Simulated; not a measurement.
# Calculated records

Some values are withheld and marked by numbers in brackets.

```
Electron–phonon scattering in TiB2 in the AlB2 type
1.0
     3.01675    0.00000    0.00000
    -1.50838    2.61258    0.00000
     0.00000    0.00000    3.18638
Ti B
1 2
Direct
  0.00000 0.00000 0.00000
  0.33333 0.66667 0.50000
  0.66667 0.33333 0.50000
# method: DFT PBEsol, scalar-relativistic, plane waves, PAW; PAW set soft_1
# program: unnamed code
# settings of one run: cutoff 420 eV, 12×12×9 k-mesh, Methfessel-Paxton occupations, smearing width 0.2 eV, 18×18×12 scattering mesh, 3×3×3 q-mesh, PAW set soft 1
# cost: 9 runs, 8.1 min in all on 4 threads of Intel Xeon at 2.60GHz (Ice Lake), shared host (the runs of this entry)
# notes: The program’s warnings: phonon interpolation lacks quadrupole term. The resistivity is not converged: the component that moves most changes by 24 % between the two finest meshes at 300 K. The structure is a hand-built model. In the run quoted no mode is imaginary at the wavevectors of the 3×3×3 mesh; wavevectors off that mesh are interpolated. Only scattering by harmonic phonons counts; impurities, grain boundaries and thermal expansion are left out. The structure was built by hand as an ordered model, and its stability against other phases was not tested.
# run: PBEsol, q 3×3×3, k 12×12×9, scattering 18×18×12
# coupling constant λ: 0.0884
# log mean phonon energy ħω_log: 52.2 meV
# states at the Fermi level: 0.176 states/eV/spin/cell
# resistivity at 300 K: [1]
# Drude plasma energy: 3.52, 3.52, 3.02 eV (xx, yy, zz)
# resistivity times mean free path: 25.3, 25.3, 31.1 × 10⁻¹⁶ Ω m² (xx, yy, zz)
# Hall coefficient at 300 K: -331, -331, -225 (field along x, y, z) × 10⁻¹¹ m³/C
# change between its two finest scattering meshes: λ 2 %, resistivity at 300 K 24 %
# time of that run: 4.2 min
```

**Question.** What are the withheld values?

[1] resistivity at 300 K (TiB2 in the AlB2 type): 5.65, 5.65, 7.90 μΩ cm (xx, yy, zz). The high-temperature form ρ = 2π k_B T λ_tr/(ħ ε₀ ω_p²) gives 9.35 μΩ cm along x at 300 K, against 5.65 from the Boltzmann equation.

[Logs are printed without paths, hosts, clocks, repeated set-up lines and the standing remarks that a program may print on its own settings, such as how far it seeks lower states.]

[Hosts, paths, dates, database ids (printed as entryN), source tags and the programs' standing remarks are cut or masked in the printed files.]
